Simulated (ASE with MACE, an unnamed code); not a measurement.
# Adsorption of HfCl4 on Cu(111): energy and structure

How much energy does the adsorption of HfCl4 on Cu(111) release or cost, and how far does that hang on the level of theory?

Calculated with the unnamed code: Kohn-Sham DFT, PBE+D3(BJ), PAW (set soft_2), plane waves; cutoff 420 eV, fermi-dirac smearing of 0.1 eV (for the slabs). Every cell is relaxed with this functional, then solved at fixed geometry with r2SCAN+D4. Cutoffs: 420 eV for PBE+D3(BJ); 500 eV for r2SCAN+D4.

**The cells**

The cell holds 36 atoms: 36 Cu. Cell: a = 7.711 Å, b = 7.711 Å, c = 22.296 Å, α = 90.0°, β = 90.0°, γ = 60.0°. It derives from Cu (Cu(111)). The starting structure: Fcc Cu(111), 3 x 3 cells, four layers (lattice constants typed as starting values near PBE's), about 15 Å of vacuum, lower atoms held. Vacuum lies along c. 18 atoms are held.

- HfCl4 on Cu(111): one whole molecule of HfCl4 lowered over a top site, eased by MACE.

Molecules sit alone in boxes of 14 to 15 Å, at Γ at every level, with a smearing of 0.01 eV.

The input of the single point on the relaxed bare surface:

```yaml
crystal:
  lattice:
    - [7.711, 0.0, 0.0]
    - [3.8555, 6.67792, 0.0]
    - [0.0, 0.0, 22.296]
  atoms:
    - { symbol: Cu, position: [0.0, 0.0, 0.04485] }
    - { symbol: Cu, position: [0.33333, 0.0, 0.04485] }
    - { symbol: Cu, position: [0.66667, 0.0, 0.04485] }
    - { symbol: Cu, position: [0.0, 0.33333, 0.04485] }
    [... 30 atom lines left out ...]
    - { symbol: Cu, position: [0.33333, 0.66667, 0.32134] }
    - { symbol: Cu, position: [0.66667, 0.66667, 0.32134] }
kpoints:
  mp_grid: { grid: [3, 3, 1] }
hamiltonian:
  xc: pbe
  dispersion: d3bj
scf:
  occupations: { method: fermi_dirac, width: 0.1 }
output:
  forces: true
  populations: true
  dos:
    method: { smearing: { sigma: 0.08 } }
    de: 0.1
    projected:
      site_lists:
        Cu: [Cu]
        slab: [... 36 sites ...]
  eigenvalues: true
  write_density: true
  write_potential: true
  volumetric_format: npy
```

```
            cell    formula  k-mesh  relaxation steps  gain on relaxing (eV)  free energy, PBE+D3(BJ) (eV)  time of its runs on this page
         Cu(111)       Cu36   3×3×1                 3                   0.16                   -238513.740                           17 s
HfCl4 on Cu(111)  HfCu36Cl4   3×3×1                14                   0.67                   -258563.435                           37 s
           HfCl4      HfCl4   1×1×1                 4                   0.05                    -20048.394                          9.1 s
```

**Reaction energies**

Products less reactants, from the free energies above and their like at the other levels, in eV; negative values release energy:

```
             change  PBE+D3(BJ)  r2SCAN+D4
adsorption of HfCl4       -1.30      -0.91
```

Worked for the first row at PBE+D3(BJ): (-258563.435) − (-238513.740) − (-20048.394) = -1.301 eV (from unrounded energies).

**What the relaxations did**

Bonds are pairs closer than 1.18 times the sum of covalent radii; a bond counts as made or broken only if it crosses from under that bound to over 1.3 times, or back. All concern the added atoms.

| cell | bonds to the surface at the end | nearest contact (Å) | made in DFT | broken in DFT | largest move (Å) |
| --- | --- | --- | --- | --- | --- |
| HfCl4 on Cu(111) | 3 Cl–Cu and 1 Cu–Hf | Cl–Cu 2.49 | 3 Cl–Cu and 1 Cu–Hf | none | 1.92 |

**Findings**

The change releases 1.30 eV at PBE+D3(BJ). The molecule stays whole and bonds to the surface (its most stretched bond, Cl–Hf, goes from 2.31 Å in the gas to 2.41 Å). At the same geometries the levels give -1.30 (PBE+D3(BJ)) to -0.91 eV (r2SCAN+D4).

Limits: These are static energies with no barriers, zero-point energy or heat. Where a gas molecule is taken up, its entropy is lost, which at room temperature and above is worth several tenths of an eV to over 1 eV a molecule and isn't counted. All slabs, the starting one too, were first eased by a machine-learned potential, and one starting arrangement a cell was relaxed; others may lie lower. Only one face is changed, and the cells carry no dipole correction. Levels with D3 or D4 differ in the size of their dispersion terms as well as in the functional. Pairwise D3 takes no account of screening in a metal. In some runs the program notes that positions were snapped to a detected symmetry, the atoms just miss a symmetry operation and the exchange-correlation potential is rough where the density is thin. Further notices: symmetry narrowed to a group.

Wall times in the study that this comes from, which may hold more runs than are used here, on shared hosts:

| program | run | level | formula | atoms | k-mesh | cutoff | hardware | wall time |
| --- | --- | --- | --- | --- | --- | --- | --- | --- |
| unnamed code | SCF | PBE+D3(BJ) | Cu | 36 | 3×3×1 | 420 eV | 1 × NVIDIA H100 80GB HBM3 with 6 threads of AMD EPYC 7R13 (Zen 3) | 2.6 s |
| unnamed code | relaxation of atoms | PBE+D3(BJ) | Cu | 36 | 3×3×1 | 420 eV | 1 × NVIDIA H100 80GB HBM3 with 6 threads of AMD EPYC 7R13 (Zen 3) | 5.7 s |
| unnamed code | SCF and DOS | PBE+D3(BJ) | Cu | 36 | 3×3×1 | 420 eV | 1 × NVIDIA H100 80GB HBM3 with 6 threads of AMD EPYC 7R13 (Zen 3) | 4.2 s |
| unnamed code | relaxation of atoms | PBE+D3(BJ) | HfCu36Cl4 | 41 | 3×3×1 | 420 eV | 1 × NVIDIA H100 80GB HBM3 with 6 threads of AMD EPYC 7R13 (Zen 3) | 26 s |
| unnamed code | SCF and DOS | PBE+D3(BJ) | HfCu36Cl4 | 41 | 3×3×1 | 420 eV | 1 × NVIDIA H100 80GB HBM3 with 6 threads of AMD EPYC 7R13 (Zen 3) | 5.1 s |
| unnamed code | relaxation of atoms | PBE+D3(BJ) | HfCl4 | 5 | 1×1×1 | 420 eV | 1 × NVIDIA H100 80GB HBM3 with 6 threads of AMD EPYC 7R13 (Zen 3) | 3.4 s |
| unnamed code | SCF and DOS | PBE+D3(BJ) | HfCl4 | 5 | 1×1×1 | 420 eV | 1 × NVIDIA H100 80GB HBM3 with 6 threads of AMD EPYC 7R13 (Zen 3) | 2 s |
| unnamed code | SCF | r2SCAN+D4 | Cu | 36 | 3×3×1 | 500 eV | 1 × NVIDIA H100 80GB HBM3 with 6 threads of AMD EPYC 7R13 (Zen 3) | 4.2 s |
| unnamed code | SCF | r2SCAN+D4 | HfCu36Cl4 | 41 | 3×3×1 | 500 eV | 1 × NVIDIA H100 80GB HBM3 with 6 threads of AMD EPYC 7R13 (Zen 3) | 6.6 s |
| unnamed code | SCF | r2SCAN+D4 | HfCl4 | 5 | 1×1×1 | 500 eV | 1 × NVIDIA H100 80GB HBM3 with 6 threads of AMD EPYC 7R13 (Zen 3) | 3.8 s |

[Logs are printed without paths, hosts, clocks, repeated set-up lines and the standing remarks that a program may print on its own settings, such as how far it seeks lower states.]

[Hosts, paths, dates, database ids (printed as entryN), source tags and the programs' standing remarks are cut or masked in the printed files.]
